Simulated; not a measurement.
**What other settings do to the phonons of Be2H3I (built on the sites of a database entry of Sr2H3I)**

Which inputs matter for the phonons of Be2H3I (built on the sites of a database entry of Sr2H3I), and which break the run?

Program: an electronic-structure code. Level of theory: DFT PBEsol, scalar-relativistic, plane waves, PAW. Results are calculated unless marked as measured.

The structure was built from a prototype and need not be the compound's stable phase.

**1. Set-up**

The structure is trigonal, space group P-3m1 (No. 164). The conventional cell has a = 3.454 Å, b = 3.454 Å, c = 5.643 Å, α = 90.00°, β = 90.00°, γ = 120.00°. Nearest to Be lie 7 H at 1.46 to 2.11 Å and 3 Be at 2.44 Å and 3 I at 2.91 Å. Nearest to H lie 6 Be at 2.11 Å and 6 H at 2.13 Å. Nearest to H lie 1 Be at 1.46 Å. I has 8 H at 2.82 to 2.87 Å and 6 Be at 2.91 Å nearest. Farther neighbours and most contacts between anions are not listed.

**2. Modes at Γ**

The cell comes from relaxations at this level that are not shown. The zone centre comes first: it holds the modes that light can see, as far as symmetry allows. No field response is asked, since the mesh shows no gap.

Input file input.yaml:

```yaml
crystal:
  lattice:
    - [3.4536400321, 3.372e-06, 0.0]
    - [-1.7268229363, 2.9909383173, 0.0]
    - [0.0, 0.0, 5.6431505783]
  atoms:
    - { symbol: Be, position: [0.6666666667, 0.3333333333, 0.6240659027] }
    - { symbol: Be, position: [0.3333333333, 0.6666666667, 0.3759340973] }
    - { symbol: H, position: [0.0, 0.0, 0.5] }
    - { symbol: H, position: [0.6666666667, 0.3333333333, 0.3657961977] }
    - { symbol: H, position: [0.3333333333, 0.6666666667, 0.6342038023] }
    - { symbol: I, position: [0.0, 0.0, 0.0] }
kpoints:
  mp_grid: { grid: [12, 12, 6] }
hamiltonian:
  xc: pbesol
scf:
  occupations: { method: methfessel_paxton, width: 0.15 }
output:
  eigenvalues: true
phonons:
  method: dfpt
```

Run with:

```console
dft run input.yaml --threads 4 --pin off --max-ram 7168MiB --backend cpu --events-out ev --progress --plain --runs-dir out
```

Numbers of over 12 decimals in the logs are rounded to 6 here.

The program printed:

```text
Engine: dft, aarch64-unknown-linux-gnu
Pseudopotentials: kind: paw
Pseudopotential: Be, paw, valence charge 2, recommended cutoff 420 eV (normal), Be.paw
Pseudopotential: H, paw, valence charge 1, recommended cutoff 420 eV (normal), H.paw
Pseudopotential: I, paw, valence charge 17, recommended cutoff 420 eV (normal), I.paw
Functional definition: PBEsol
  exchange = pbesol_x
  correlation = pbesol_c
Crystal: 6 atoms, lattice volume = 58.292 Å³
Basis set: ecut = 420 eV, 1123 PW (Γ), exchange–correlation on 48×48×80 points (8 copies of the dense FFT grid, shifted against one another)
Bands: 18, of which v1, the nominal top of the filled ones, is band 12 counted from 1 (11 counted from 0)
Symmetry: 12 space group operations
k-points: 242 of 864 (irreducible under 2 space group operations, time reversal used)
Non-local potential: Be, projectors of the file, l = 0: 2, l = 1: 2, l = 2: 1
Non-local potential: H, projectors of the file, l = 0: 2, l = 1: 1
Non-local potential: I, projectors of the file, l = 0: 2, l = 1: 2, l = 2: 2, l = 3: 2
PAW form: soft (Blöchl's): semilocal exchange-correlation on the pseudo side does not see the compensation charge
PAW frozen core: Be, regenerated for the run's functional, and the local potential with it (the file was generated under x = pbe(κ = 0.804, μ = 0.219515), c = pbe(β = 0.066725))
PAW frozen core: I, regenerated for the run's functional, and the local potential with it (the file was generated under x = pbe(κ = 0.804, μ = 0.219515), c = pbe(β = 0.066725))
PAW one-centre angular grid: Be, 110 points (default); XC on 64 Gauss nodes
PAW one-centre angular grid: H, 110 points (default); XC on 64 Gauss nodes
PAW one-centre angular grid: I, 590 points (default); XC on 64 Gauss nodes
Initial density: superposition of atomic densities (neutral atoms: chi_scale 0, normalization atom), corrected by the library's trained network
Initial wavefunctions: pseudopotential atomic-orbital guess
Functional: x = pbesol(κ = 0.804, μ = 0.123457), c = pbesol(β = 0.046)
SCF iter   1: F=—  HF=-7656.950462 eV  |F-HF|=—  |Δ(HF+E_count)|=         —  Δρ=6.19e-3  dr2=3.57e-2  ethr=1.77e-3  ⟨swp⟩=6.7  Hψ=25177  notcnv=0
preconditioner: auto → Kerker (q_TF=auto, 2.353 Å⁻¹)  [metal: Δε(μ)=0.072 eV  Ē_g=10.128 eV  σ=0.150 eV  W_gap=0.38  n_scr=10 (ndim 8)  ℏωp=18.2 eV  f_vac=0.000  D(μ)=0.95/eV (n_scr^D=2)]
SCF iter   2: F=—  HF=-7656.942805 eV  |F-HF|=—  |Δ(HF+E_count)|=   7.66e-3  S|Δr|=    0.00e0  Δρ=3.13e-3  dr2=1.15e-2  ethr=1.49e-4  ⟨swp⟩=1.0  Hψ=6292  notcnv=0
SCF iter   3: F=—  HF=-7656.939763 eV  |F-HF|=—  |Δ(HF+E_count)|=   3.04e-3  S|Δr|=    0.00e0  Δρ=7.36e-4  dr2=8.92e-4  ethr=4.79e-5  ⟨swp⟩=2.1  Hψ=4682  notcnv=0
SCF iter   4: F=—  HF=-7656.939576 eV  |F-HF|=—  |Δ(HF+E_count)|=   1.87e-4  S|Δr|=    0.00e0  Δρ=2.82e-4  dr2=1.39e-4  ethr=3.72e-6  ⟨swp⟩=2.5  Hψ=5829  notcnv=0
SCF iter   5: F=—  HF=-7656.939541 eV  |F-HF|=—  |Δ(HF+E_count)|=   3.53e-5  S|Δr|=    0.00e0  Δρ=9.22e-5  dr2=7.21e-6  ethr=5.78e-7  ⟨swp⟩=2.0  Hψ=4924  notcnv=0
SCF iter   6: F=—  HF=-7656.939538 eV  |F-HF|=—  |Δ(HF+E_count)|=   2.84e-6  S|Δr|=    0.00e0  Δρ=1.68e-5  dr2=2.37e-7  ethr=3.00e-8  ⟨swp⟩=2.9  Hψ=7168  notcnv=0
SCF iter   7: F=—  HF=-7656.939538 eV  |F-HF|=—  |Δ(HF+E_count)|=   2.55e-7  S|Δr|=    0.00e0  Δρ=3.36e-6  dr2=9.40e-9  ethr=9.89e-10  ⟨swp⟩=2.0  Hψ=5737  notcnv=0
SCF iter   8: F=—  HF=-7656.939538 eV  |F-HF|=—  |Δ(HF+E_count)|=  6.96e-10  S|Δr|=    0.00e0  Δρ=9.93e-7  dr2=9.15e-10  ethr=3.92e-11  ⟨swp⟩=2.1  Hψ=5743  notcnv=0
SCF iter   9: F=—  HF=-7656.939538 eV  |F-HF|=—  |Δ(HF+E_count)|=  2.78e-10  S|Δr|=    0.00e0  Δρ=1.73e-7  dr2=3.04e-11  ethr=3.81e-12  ⟨swp⟩=2.9  Hψ=7413  notcnv=0
SCF iter  10: F=-7656.939538 eV  HF=-7656.939538 eV  |F-HF|=2.73e-12  |Δ(HF+E_count)|=  1.46e-11  S|Δr|=    0.00e0  Δρ=2.11e-8  dr2=2.81e-13  ethr=1.00e-12  ⟨swp⟩=10.1  Hψ=22815  notcnv=0
SCF 1 converged in 10 iterations: F = -7656.939538 eV  dr2 = 2.81e-13
  greatest PAW one-centre occupation: 0.999 electrons in one spin orbital (limit 2), on the I atom at site 5 (counted from 0), in its partial waves of l = 2
DFPT response loops at Γ: preconditioner auto → Kerker (q_TF=auto, 2.353 Å⁻¹) (partly filled bands, converged f_vac=0.000); β = 1.00, the filter's whole step (`scf.mixing.beta` (0.50) is not read by the response loops under this deck's `scf.mixing.preconditioner`; to damp them name `kerker` or `kerker_dos`, under which they read `scf.mixing.beta`, and type it under 1.00, their step now; both keys bind the ground state too); Broyden in place of MSR1
SCF converged after 10 iterations
Stability not checked: this state was not tested for a lower state beside it, because cold or Methfessel-Paxton smearing, or corrected tetrahedra, fill the levels in a way that the test cannot read (fill_not_monotonic; see scf.lower_state_search)
Free energy (F): -7656.939538 eV
Harris-Foulkes:  -7656.939538 eV  (|F-HF|=2.73e-12)
Internal energy: -7656.940377 eV  (E = F + TS)
E sigma→0 (E₀):  -7656.939748 eV
Entropy (-TS):   0.000839 eV (0.140 meV/atom)
Fermi energy:    8.876573 eV
--- Per-component energies (eV) ---
  E_band       = -336.062138
  E_kinetic    = 266.844493
  E_local      = -2069.480822  (includes V_loc(G=0)·N_el)
  E_nonlocal   = -77.574200
  E_hartree    = 1083.506737
  E_xc         = -192.003794
  E_vxc        = -203.603411  (∫ρ·V_xc dr)
  E_paw        = -4850.871984  (= ΣΔE_a)
  E_vpaw       = -419.258514  (= ΣTr[D̂ρ^β])
  E_aug_tail   = -0.003148  (compensation charges beyond the density's cutoff)
  E_ewald      = -1817.788864
  E_core_change = 0.431205  (= ΣΔE_core)
  E_smearing   = 0.000839  (= −TS)
  E_closure    = -0.000000  (closes the sum)
  Σ components = -7656.939538   (vs F -7656.939538, Δ=0.00e0)
--- Band table (eV; the first three rows and the last of 242) ---
  k-point 0: bands = [... 8 lower, 8.0825, 8.2459, 8.2459, 9.6901, 11.3781, 11.3781, 11.9021, 14.5185, ... 2 higher]
  k-point 1: bands = [... 8 lower, 7.4516, 8.2604, 8.2604, 9.7139, 11.4340, 11.4340, 12.1908, 14.2471, ... 2 higher]
  k-point 2: bands = [... 8 lower, 6.0463, 8.2900, 8.2900, 9.7600, 11.5656, 11.5656, 12.5979, 13.7675, ... 2 higher]
  k-point 241: bands = [... 8 lower, 3.2422, 3.6913, 4.4805, 6.9669, 9.6627, 10.8470, 12.9356, 13.4798, ... 2 higher]
--- Phonons (Γ-DFPT): 8 representative perturbations + reference, on 242 of 864 k-points (Σ response iterations 26) ---
  k mesh reduced under 2 symmetry operations, with k and −k counted as one. Each operation leaves every solved perturbation unchanged. A smaller set is not used because it would not reduce the number of displacements times k-points to solve
  ASR residual: 4.068e-5 → 0.000e0 eV/Å²; symmetrization residual: 2.665e-5 eV/Å²
  ASR residual per site (eV/Å²): 4.07e-5 4.07e-5 5.41e-6 3.00e-6 3.00e-6 5.47e-6
  Γ frequencies (cm⁻¹): -1040.42 -1040.42 -338.99 -338.99 -99.72 -99.72 -15.71 0.00 0.00 0.00 477.72 639.96 677.20 677.20 783.03 783.03 1563.89 1569.23
  non-analytic LO–TO correction: not included (Born effective charges unavailable; polar crystals: no LO–TO splitting at Γ)
```

Wall time 43 s (4 threads of Arm Neoverse V1, shared host); peak memory 1 GiB; 2.7 min of CPU time.

Reading the cycles: dr2 is the Hartree energy of the density residual (eV), the measure of convergence; HF is the Harris–Foulkes estimate of the energy, which meets the free energy F at convergence.

Numbers from this step:

| Item | Value |
| --- | --- |
| volume per atom | 9.715 Å³ |
| gap on the k-mesh | 0 eV |
| sum-rule residual before enforcement | 4.07e-5 eV/Å² |
| point group | -3m |
| highest optical mode at the zone centre (no LO-TO term) | 1569 cm⁻¹ |
| lowest optical zone-centre mode | -1040 cm⁻¹ |

Patterns of degenerate modes are one choice out of their space. Modes at Γ, with each element's share of the kinetic energy (negative means imaginary):

```tsv
mode	frequency (cm⁻¹)	symmetry	Be %	H %	I %
1	-1040.4	Eu	15	85	0
2	-1040.4	Eu	15	85	0
3	-339.0	Eg	96	4	0
4	-339.0	Eg	96	4	0
5	-99.7	Eu	73	13	14
6	-99.7	Eu	73	13	14
7	-15.7	A2u	80	7	13
8	0.0	acoustic	12	2	86
9	0.0	acoustic	12	2	86
10	0.0	acoustic	12	2	86
11	477.7	A1g	94	6	0
12	640.0	A2u	0	98	1
13	677.2	Eg	4	96	0
14	677.2	Eg	4	96	0
15	783.0	Eu	0	100	0
16	783.0	Eu	0	100	0
17	1563.9	A2u	7	93	0
18	1569.2	A1g	6	94	0
```

Displacements in mode 2 (-1040.4 cm⁻¹), the largest set to 1:
```
Be1  0.01 -0.14  0.00
Be2  0.01 -0.14  0.00
H3  -0.06  1.00  0.00
H4  -0.04  0.72  0.00
H5  -0.04  0.72  0.00
I6   0.00  0.00  0.00
```

Displacements in mode 7 (-15.7 cm⁻¹), the largest set to 1:
```
Be1  0.00  0.00  1.00
Be2  0.00  0.00  1.00
H3   0.00  0.00 -0.47
H4   0.00  0.00  0.81
H5   0.00  0.00  0.81
I6   0.00  0.00 -0.15
```

Before it was imposed, the acoustic sum rule was missed by 4.1e-5 eV/Å². Small misses are needed for a sound result but don't prove that mesh and cutoff are converged. The lowest optical mode is imaginary, 1040.4i cm⁻¹, so the energy falls along it.

**3. Phonons on a q mesh**

Stability and thermal properties need the whole zone. Linear response on a 3×3×2 q mesh gives force constants as far as a supercell of that size would.

Changes to input.yaml since step 2:

```diff
@@ -22 +22,9 @@
   method: dfpt
+  qmesh: [3, 3, 2]
+  temperatures: { t_max: 1000, t_step: 50 }
+  qpath:
+    path:
+      - [[0.0, 0.0, 0.0], [0.5, 0.0, 0.0], [0.33333333, 0.33333333, 0.0], [0.0, 0.0, 0.0], [0.0, 0.0, 0.5], [0.5, 0.0, 0.5], [0.33333333, 0.33333333, 0.5], [0.0, 0.0, 0.5]]
+      - [[0.5, 0.0, 0.5], [0.5, 0.0, 0.0]]
+      - [[0.33333333, 0.33333333, 0.5], [0.33333333, 0.33333333, 0.0]]
+    npoints: 10
```

The program printed:

```text
Warning: phonons: the dynamical matrix that this run interpolates holds no multipole term above the dipole-dipole one, and a site of this crystal is no centre of inversion, so its interpolated transverse optical and acoustic branches and sound speeds can stay off near Gamma, and the density of states and the thermodynamics with them. What a run solves at a wave vector of phonons.qpoints, Gamma apart, where the deck admits one, is free of this, and under fd what a larger phonons.supercell samples
[...]
Crystal: 6 atoms, lattice volume = 58.292 Å³
Basis set: ecut = 420 eV, 1123 PW (Γ), exchange–correlation on 48×48×80 points (8 copies of the dense FFT grid, shifted against one another)
Bands: 18, of which v1, the nominal top of the filled ones, is band 12 counted from 1 (11 counted from 0)
Symmetry: 12 space group operations
k-points: 100 of 864
[...]
SCF iter   1: F=—  HF=-7656.950585 eV  |F-HF|=—  |Δ(HF+E_count)|=         —  Δρ=6.19e-3  dr2=3.58e-2  ethr=1.77e-3  ⟨swp⟩=6.6  Hψ=10405  notcnv=0
[...]
SCF iter  10: F=-7656.939538 eV  HF=-7656.939538 eV  |F-HF|=3.64e-12  |Δ(HF+E_count)|=  1.46e-11  S|Δr|=    0.00e0  Δρ=2.14e-8  dr2=2.94e-13  ethr=1.00e-12  ⟨swp⟩=10.1  Hψ=9486  notcnv=0
SCF 1 converged in 10 iterations: F = -7656.939538 eV  dr2 = 2.94e-13
[...]
iter 1 solved again at ethr=9.50e-7 eV; its pass at ethr=3.10e-3 eV (dr2=2.28e-4 eV) is discarded
SCF iter   1: F=—  HF=-7656.939537 eV  |F-HF|=—  |Δ(HF+E_count)|=         —  Δρ=9.63e-7  dr2=3.06e-10  ethr=9.50e-7  ⟨swp⟩=2.3  Hψ=14137  notcnv=0
eigensolver tolerance schedule: the retry pair's looser diagonalisation over-reported the residual by 744073.06 of it (diagonalisation noise at an unbounded share of the residual, at the tolerance the schedule requests for it); recorded, not acted on — ethr = c·dr2/N_el stays at c = 1.0e-1
[...]
SCF iter   2: F=—  HF=-7656.939538 eV  |F-HF|=—  |Δ(HF+E_count)|=   8.63e-7  S|Δr|=    0.00e0  Δρ=4.04e-7  dr2=4.52e-11  ethr=1.28e-12  ⟨swp⟩=4.2  Hψ=4469  notcnv=0
[...]
SCF iter   4: F=-7656.939538 eV  HF=-7656.939538 eV  |F-HF|=2.73e-12  |Δ(HF+E_count)|=  5.46e-12  S|Δr|=    0.00e0  Δρ=1.38e-7  dr2=6.23e-12  ethr=1.00e-12  ⟨swp⟩=1.0  Hψ=4001  notcnv=0
SCF 2 converged in 4 iterations: F = -7656.939538 eV  dr2 = 6.23e-12
phonons: the bands overlap, so this run is a metal and interpolates without the dipole-dipole term. If the crystal is really an insulator or semiconductor, its LO-TO splitting is missing
NSCF: frozen V_eff on 100 k-points
[...]
DFPT response loops at q = (0, 0, 0) (fractional): preconditioner auto → Kerker (q_TF=auto, 2.353 Å⁻¹) (partly filled bands, converged f_vac=0.000); β = 1.00, the filter's whole step (`scf.mixing.beta` (0.50) is not read by the response loops under this deck's `scf.mixing.preconditioner`; to damp them name `kerker` or `kerker_dos`, under which they read `scf.mixing.beta`, and type it under 1.00, their step now; both keys bind the ground state too); Broyden in place of MSR1
[...]
SCF converged after 10 iterations
[...]
Free energy (F): -7656.939538 eV
[...]
Internal energy: -7656.940377 eV  (E = F + TS)
E sigma→0 (E₀):  -7656.939748 eV
Entropy (-TS):   0.000839 eV (0.140 meV/atom)
Fermi energy:    8.876573 eV
[...]
--- Band table (eV; the first three rows and the last of 100) ---
  k-point 0: bands = [... 8 lower, 8.0825, 8.2459, 8.2459, 9.6901, 11.3781, 11.3781, 11.9021, 14.5185, ... 2 higher]
  k-point 1: bands = [... 8 lower, 7.4516, 8.2604, 8.2604, 9.7139, 11.4340, 11.4340, 12.1908, 14.2471, ... 2 higher]
  k-point 2: bands = [... 8 lower, 6.0463, 8.2900, 8.2900, 9.7600, 11.5656, 11.5656, 12.5979, 13.7675, ... 2 higher]
  k-point 99: bands = [... 8 lower, 1.8778, 3.2137, 3.2137, 7.4546, 10.4579, 10.4579, 12.1353, 13.6395, ... 2 higher]
--- Phonons (Γ-DFPT): 8 representative perturbations + reference (Σ response iterations 26) ---
  ASR residual: 3.995e-5 → 0.000e0 eV/Å²; symmetrization residual: 2.145e-6 eV/Å²
  ASR residual per site (eV/Å²): 4.00e-5 4.00e-5 3.65e-6 3.79e-6 3.79e-6 5.83e-6
[...]
--- Phonons (arbitrary-q DFPT): 6 irreducible q on the 3×3×2 mesh ---
  q = [0.0000, 0.0000, 0.0000] (star 1, of the zone-centre solve; hermiticity 4.88e-7, symmetrization 6.81e-8): -1040.42 -1040.42 -338.99 -338.99 -99.72 -99.72 -15.71 -0.00 -0.00 0.00 477.72 639.96 677.20 677.20 783.03 783.03 1563.89 1569.23
  q = [0.0000, 0.0000, -0.5000] (star 1, 8 solved perturbations in 2144 linear systems a pass and spin channel, the states on 436 of 864 k-point pairs; hermiticity 2.80e-7, symmetrization 1.47e-8): -1038.47 -1038.47 -347.25 -347.25 -71.47 -71.47 -16.51 -16.51 60.03 260.42 374.46 648.30 648.30 729.87 799.96 799.96 1557.71 1601.88
[...]
sum rule: each row above includes the acoustic sum rule's correction from the zone centre's row sums; it moved no ω² by more than (1.10 cm⁻¹)²
  mesh force constants: q→R imaginary residual 0.00e0; ASR residual 3.995e-5 → 0.000e0 eV/Å²; symmetrization residual 7.994e-15 eV/Å²
  interpolated dispersion: 93 rows × 18 modes
  density of states and harmonic sums: on the 21×21×12 q-mesh, interpolated from the force constants of a 3×3×2 supercell (no non-analytic term)
  largest difference from the sums on the solved wave vectors: F 4.52e-2 eV, S 6.02e-5 and C_V 1.45e-5 eV/K
  zero-point energy: 0.439286 eV/cell   skipped modes (ω ≤ 0): 3675, of them read as no rigid motion or as one in doubt: 3672 (7.051e0 modes/cell left out, lowest -1040.42 cm⁻¹)   left out of the sums: 3.92e-1 of the cell's modes: C_V's classical limit lies that fraction below 3 k_B per atom; for a crystal, a wire or a layer, F and S can be off by more, and a phonons.interpolated_qmesh denser along its periods is the remedy for the sampling
```

It took 11 min on 4 threads; peak memory 2.2 GiB.

Numbers from this step:

```yaml
sum_rule_residual_before_enforcement: 4.00e-5 eV/Å²
lowest_frequency_on_the_path: -1040 cm⁻¹
highest_frequency_on_the_path_or_at_a_solved_wavevector: 1602 cm⁻¹
lowest_mode_on_the_q_mesh_acoustic_modes_at_gamma_apart: -1040 cm⁻¹
```

Frequencies (cm⁻¹) solved at each irreducible wavevector; negative means imaginary. Frequencies by wavevector, by row:

```tsv
q in reciprocal lattice units	star	mode 1	mode 2	mode 3	mode 4	mode 16	mode 17	mode 18
0 0 0	1	-1040	-1040	-339	-339	783	1564	1569
0 0 -0.5	1	-1038	-1038	-347.2	-347.2	800	1558	1602
0 0.3333 0	6	-973.3	-662.5	-406.9	-321.1	896	1561	1562
0 0.3333 -0.5	6	-996.1	-639.9	-421.7	-320.1	912.5	1559	1573
0.3333 0.3333 0	2	-940.9	-940.9	-372	-321.8	845.6	1550	1550
0.3333 0.3333 -0.5	2	-847.1	-847.1	-338.9	-336.8	856.8	1560	1560
```

Symmetry leaves 6 wavevectors to solve. The lowest mode among them, the acoustic zeros apart, lies at Γ and is imaginary, 1040.4i cm⁻¹, so the energy falls along it.

**4. Test: finite displacements in a 5×5×5 supercell**

The change under test: finite displacements in a 5×5×5 supercell. Against the base run the input also has a cap on SCF iterations.

Changes to input.yaml since step 3:

```diff
@@ -18,2 +18,3 @@
   occupations: { method: methfessel_paxton, width: 0.15 }
+  max_iter: 100
 output:
@@ -21,4 +22,4 @@
 phonons:
-  method: dfpt
-  qmesh: [3, 3, 2]
+  method: fd
+  supercell: [5, 5, 5]
   temperatures: { t_max: 1000, t_step: 50 }
```

The program printed:

```text
Error: 3 input errors — fix all and re-run
  1. invalid value for `phonons.supercell`: axis 0: the count 5 must divide kpoints.mp_grid.grid dimension 12 — the displaced supercells solve the k-mesh folded onto them, whose points must be the deck's own; the next dimension that the batch's repeats divide is 15
  2. invalid value for `phonons.supercell`: axis 1: the count 5 must divide kpoints.mp_grid.grid dimension 12 — the displaced supercells solve the k-mesh folded onto them, whose points must be the deck's own; the next dimension that the batch's repeats divide is 15
  3. invalid value for `phonons.supercell`: axis 2: the count 5 must divide kpoints.mp_grid.grid dimension 6 — the displaced supercells solve the k-mesh folded onto them, whose points must be the deck's own; the next dimension that the batch's repeats divide is 10
```

The job ended after 0.01 s (4 threads; peak memory 0.28 GiB).

The input was rejected at the start.

The program's message: “Error: 3 input errors — fix all and re-run
  1. invalid value for `phonons.supercell`: axis 0: the count 5 must divide kpoints.mp_grid.grid dimension 12 — the displaced supercells solve the k-mesh fol …”

The fault put into the input: a supercell that doesn't divide the k mesh.

(Continued in part 2 of 2.)

[Logs are printed without paths, hosts, clocks, repeated set-up lines and the standing remarks that a program may print on its own settings, such as how far it seeks lower states.]

[Hosts, paths, dates, database ids (printed as entryN), source tags and the programs' standing remarks are cut or masked in the printed files.]
